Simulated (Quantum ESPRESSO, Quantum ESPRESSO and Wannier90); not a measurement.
# 2H ReSe2 monolayer: intrinsic Hall effects

Aim: the intrinsic anomalous Hall and Nernst conductivities of 2H ReSe2 monolayer, and how far they are converged.

Program: Quantum ESPRESSO and Wannier90. Level of theory: PBE with U = 0.75 eV on Re, plane waves, spinors with spin–orbit coupling; Wannier interpolation. Results are calculated unless marked as measured.

## Step 1: Set-up

The cell holds 3 atoms: 1 Re and 2 Se. Cell: a = 3.453 Å, b = 3.453 Å, c = 16.510 Å, α = 90.0°, β = 90.0°, γ = 120.0°. own sheet built from covalent radii, 13 A of vacuum; start for a relaxation. Vacuum lies along c.

 

## Step 2: Coarse relaxation

The built sheet is only a guess, so atoms and in-plane cell are relaxed first, cheaply: no spin–orbit coupling and a coarse mesh. The height of the cell is held.

Contents of relax.in:

```
&control
  calculation = 'vc-relax', prefix = 'w', outdir = './tmp', pseudo_dir = './pseudo', forc_conv_thr = 2e-03, etot_conv_thr = 1e-5, nstep = 45
/
&system
  ibrav = 0, nat = 3, ntyp = 2
  ecutwfc = 77
  occupations = 'smearing', smearing = 'fd', degauss = 0.003675
  nspin = 2
  starting_magnetization(1) = 0.200
/
&electrons
  conv_thr = 1e-09, mixing_beta = 0.4, electron_maxstep = 100
/
&ions
/
&cell
  cell_dofree = '2Dxy', press_conv_thr = 2.0
/
CELL_PARAMETERS angstrom
 3.4525400000 0.0000000000 0.0000000000
 -1.7262700000 2.9899870000 0.0000000000
 0.0000000000 0.0000000000 16.5100000000
ATOMIC_SPECIES
 Re 1.0 Re.upf
 Se 1.0 Se.upf
ATOMIC_POSITIONS crystal
 Re 0.0000000000 0.0000000000 0.5000000000
 Se 0.3333333300 0.6666666700 0.6062975600
 Se 0.3333333300 0.6666666700 0.3937024400
K_POINTS automatic
 6 6 1 0 0 0
HUBBARD ortho-atomic
 U Re-5d 0.75
```

The run is started by

```console
$ OMP_NUM_THREADS=1 mpirun -n 4 pw.x -nk 4 -in relax.in > relax.out
```

Output:

```text
[excerpt: banner, timings and solver notes left out]
Program PWSCF v.7.5 starts
     bravais-lattice index     =            0
     lattice parameter (alat)  =       6.5244  a.u.
     unit-cell volume          =    1150.1426 (a.u.)^3
     number of atoms/cell      =            3
     number of atomic types    =            2
     number of electrons       =        47.00
     number of Kohn-Sham states=           29
[...]
Called by h_psi:
                                        0.00s GPU  (    2290 calls)
     General routines
     Parallel routines
     Hubbard U routines
=------------------------------------------------------------------------------=
   JOB DONE.
=------------------------------------------------------------------------------=
=------------------------------------------------------------------------------=
   JOB DONE.
=------------------------------------------------------------------------------=
[key lines of the parts left out:]
!    total energy              =    -658.48686502 Ry
total magnetization       =     0.89 Bohr mag/cell
the Fermi energy is     2.7831 ev
convergence has been achieved in  15 iterations
```

The job ended after 7.4 min (4 MPI ranks of Arm Neoverse V1, shared host).

Over 12 geometries the lattice constant goes from 3.453 to 3.409 Å and the thickness between the outer atoms from 3.51 to 3.18 Å; the total force ends at 1.0e-4 eV/Å.

## Step 3: Relaxation

A finer mesh and a tighter force limit finish the relaxation; a new start also renews the basis for the changed cell.

Contents of relax.in:

```
&control
  calculation = 'vc-relax', prefix = 'w', outdir = './tmp', pseudo_dir = './pseudo', forc_conv_thr = 4e-04, etot_conv_thr = 1e-5, nstep = 45
/
&system
  ibrav = 0, nat = 3, ntyp = 2
  ecutwfc = 77
  occupations = 'smearing', smearing = 'fd', degauss = 0.003675
  nspin = 2
  starting_magnetization(1) = 0.200
/
&electrons
  conv_thr = 1e-09, mixing_beta = 0.4, electron_maxstep = 100
/
&ions
/
&cell
  cell_dofree = '2Dxy', press_conv_thr = 0.5
/
CELL_PARAMETERS angstrom
 3.4088012117 0.0000000000 0.0000000000
 -1.7044006059 2.9521084458 0.0000000000
 0.0000000000 0.0000000000 16.5100000000
ATOMIC_SPECIES
 Re 1.0 Re.upf
 Se 1.0 Se.upf
ATOMIC_POSITIONS crystal
 Re -0.0000000000 -0.0000000000 0.5000000000
 Se 0.3333333333 0.6666666667 0.5963125783
 Se 0.3333333333 0.6666666667 0.4036874217
K_POINTS automatic
 8 8 1 0 0 0
HUBBARD ortho-atomic
 U Re-5d 0.75
```

Output:

```text
[excerpt: banner, timings and solver notes left out]
[banner, memory and clock lines left out]
     bravais-lattice index     =            0
     lattice parameter (alat)  =       6.4417  a.u.
     unit-cell volume          =    1121.1860 (a.u.)^3
     number of atoms/cell      =            3
     number of atomic types    =            2
     number of electrons       =        47.00
[...]
total   stress  (Ry/bohr**3)                   (kbar)     P=       -0.55
   0.00000295   0.00000000   0.00000000            0.43        0.00        0.00
   0.00000000   0.00000295   0.00000000            0.00        0.43        0.00
   0.00000000   0.00000000  -0.00001715            0.00        0.00       -2.52
     XML data file, charge density, pseudopotentials, collected wavefunctions
                                        0.00s GPU  (    1678 calls)
     Hubbard U routines
     Hubbard U routines
[key lines of the parts left out:]
!    total energy              =    -658.48747284 Ry
total magnetization       =     0.81 Bohr mag/cell
the Fermi energy is     2.8169 ev
convergence has been achieved in  16 iterations
```

Run time: 4.5 min. Hardware: 4 MPI ranks; 18 min of CPU time.

Over 7 geometries the lattice constant goes from 3.409 to 3.410 Å and the thickness between the outer atoms from 3.18 to 3.17 Å; the total force ends at 0.005 eV/Å.

## Step 4: SCF on spinors

Anomalous and spin Hall currents need spin–orbit coupling here, so the states are spinors from the start. The run fixes the density and the energy scale for the windows of the Wannier step. With the coupling on, the direction of the moments lowers the symmetry and decides which components may be finite.

Starting order: parallel moments, majority spin along (0.00, 0.00, 1.00).

Contents of scf.in:

```
&control
  calculation = 'scf', prefix = 'w', outdir = './tmp', pseudo_dir = './pseudo'
/
&system
  ibrav = 0, nat = 3, ntyp = 2
  ecutwfc = 73
  occupations = 'smearing', smearing = 'fd', degauss = 0.003675
  nbnd = 59
  noncolin = .true., lspinorb = .true.
  starting_magnetization(1) = 0.200, angle1(1) = 0.0000, angle2(1) = 0.0000
/
&electrons
  conv_thr = 1e-09, mixing_beta = 0.4, mixing_mode = 'plain', electron_maxstep = 100
/
CELL_PARAMETERS angstrom
 3.41012206 0.00000000 0.00000000
 -1.70506103 2.95325234 0.00000000
 0.00000000 0.00000000 16.51000000
ATOMIC_SPECIES
 Re 1.0 Re.upf
 Se 1.0 Se.upf
ATOMIC_POSITIONS crystal
 Re -0.00000000 -0.00000000 0.50000000
 Se 0.33333333 0.66666667 0.59591666
 Se 0.33333333 0.66666667 0.40408334
K_POINTS automatic
 7 7 1 0 0 0
HUBBARD ortho-atomic
 U Re-5d 0.75
```

The run is started by

```console
$ OMP_NUM_THREADS=1 mpirun -n 4 pw.x -nk 4 -in scf.in > scf.out
```

Output:

```text
[excerpt: banner, timings and solver notes left out]
[banner, memory and clock lines left out]
     bravais-lattice index     =            0
     lattice parameter (alat)  =       6.4442  a.u.
     unit-cell volume          =    1122.0550 (a.u.)^3
     number of atoms/cell      =            3
     number of atomic types    =            2
     number of electrons       =        47.00
     number of Kohn-Sham states=           59
     kinetic-energy cutoff     =      73.0000  Ry
     charge density cutoff     =     292.0000  Ry
     scf convergence threshold =      1.0E-09
     mixing beta               =       0.4000
     number of iterations used =            8  plain     mixing
     Exchange-correlation= PBE
                           (   1   4   3   4   0   0   0)
     Noncollinear calculation with spin-orbit
     Hubbard projectors: ortho-atomic
     Hubbard parameters of DFT+U (Dudarev formulation) in eV:
     U(Re-5d) =  0.7500
     Internal variables: lda_plus_u =T, lda_plus_u_kind = 0
     Internal variables: orbital_resolved =F, hub_pot_fix =F, apply_U = F
     celldm(1)=   6.444197  celldm(2)=   0.000000  celldm(3)=   0.000000
     celldm(4)=   0.000000  celldm(5)=   0.000000  celldm(6)=   0.000000
     crystal axes: (cart. coord. in units of alat)
[... cut ...]
     estimated scf accuracy    <          4.3E-09 Ry
     total magnetization       =    -0.00    -0.00     0.27 Bohr mag/cell
     absolute magnetization    =     0.30 Bohr mag/cell
     iteration # 99     ecut=    73.00 Ry     beta= 0.40
     total energy              =    -658.72485680 Ry
     estimated scf accuracy    <          6.1E-09 Ry
     total magnetization       =     0.00    -0.00     0.27 Bohr mag/cell
     absolute magnetization    =     0.30 Bohr mag/cell
     iteration #100     ecut=    73.00 Ry     beta= 0.40
     total energy              =    -658.72485694 Ry
     estimated scf accuracy    <          6.0E-09 Ry
     total magnetization       =     0.00     0.00     0.27 Bohr mag/cell
     absolute magnetization    =     0.30 Bohr mag/cell
     End of self-consistent calculation
     convergence NOT achieved after 100 iterations: stopping
     XML data file, charge density
                                        0.00s GPU  (    1821 calls)
     Hubbard U routines
Note: The following floating-point exceptions are signalling: IEEE_UNDERFLOW_FLAG
Note: The following floating-point exceptions are signalling: IEEE_UNDERFLOW_FLAG
Note: The following floating-point exceptions are signalling: IEEE_UNDERFLOW_FLAG
Note: The following floating-point exceptions are signalling: IEEE_UNDERFLOW_FLAG
Note: The following floating-point exceptions are signalling: IEEE_UNDERFLOW_FLAG
Note: The following floating-point exceptions are signalling: IEEE_UNDERFLOW_FLAG
Note: The following floating-point exceptions are signalling: IEEE_UNDERFLOW_FLAG
```

The job ended after 22 min (4 MPI ranks).

No converged result was reached; the numbers in the log don't describe the system.

## Step 5: Summary of results

```
Hall conductivities : none obtained
```

The self-consistent run didn't converge, so no Wannier model was built.

[Logs and program files are shortened in this print: banners, set-up blocks, solver, clock and traceback lines can be left out without a mark of their own.]

[Logs are printed without paths, hosts, clocks, repeated set-up lines and the standing remarks that a program may print on its own settings, such as how far it seeks lower states.]

[Hosts, paths, dates, database ids (printed as entryN), source tags and the programs' standing remarks are cut or masked in the printed files.]

[Where a cell is said to come from a database of computed structures, the database is the Materials Project.]

[Lattice constants of own cells that a recipe calls measured were typed without a cited source.]
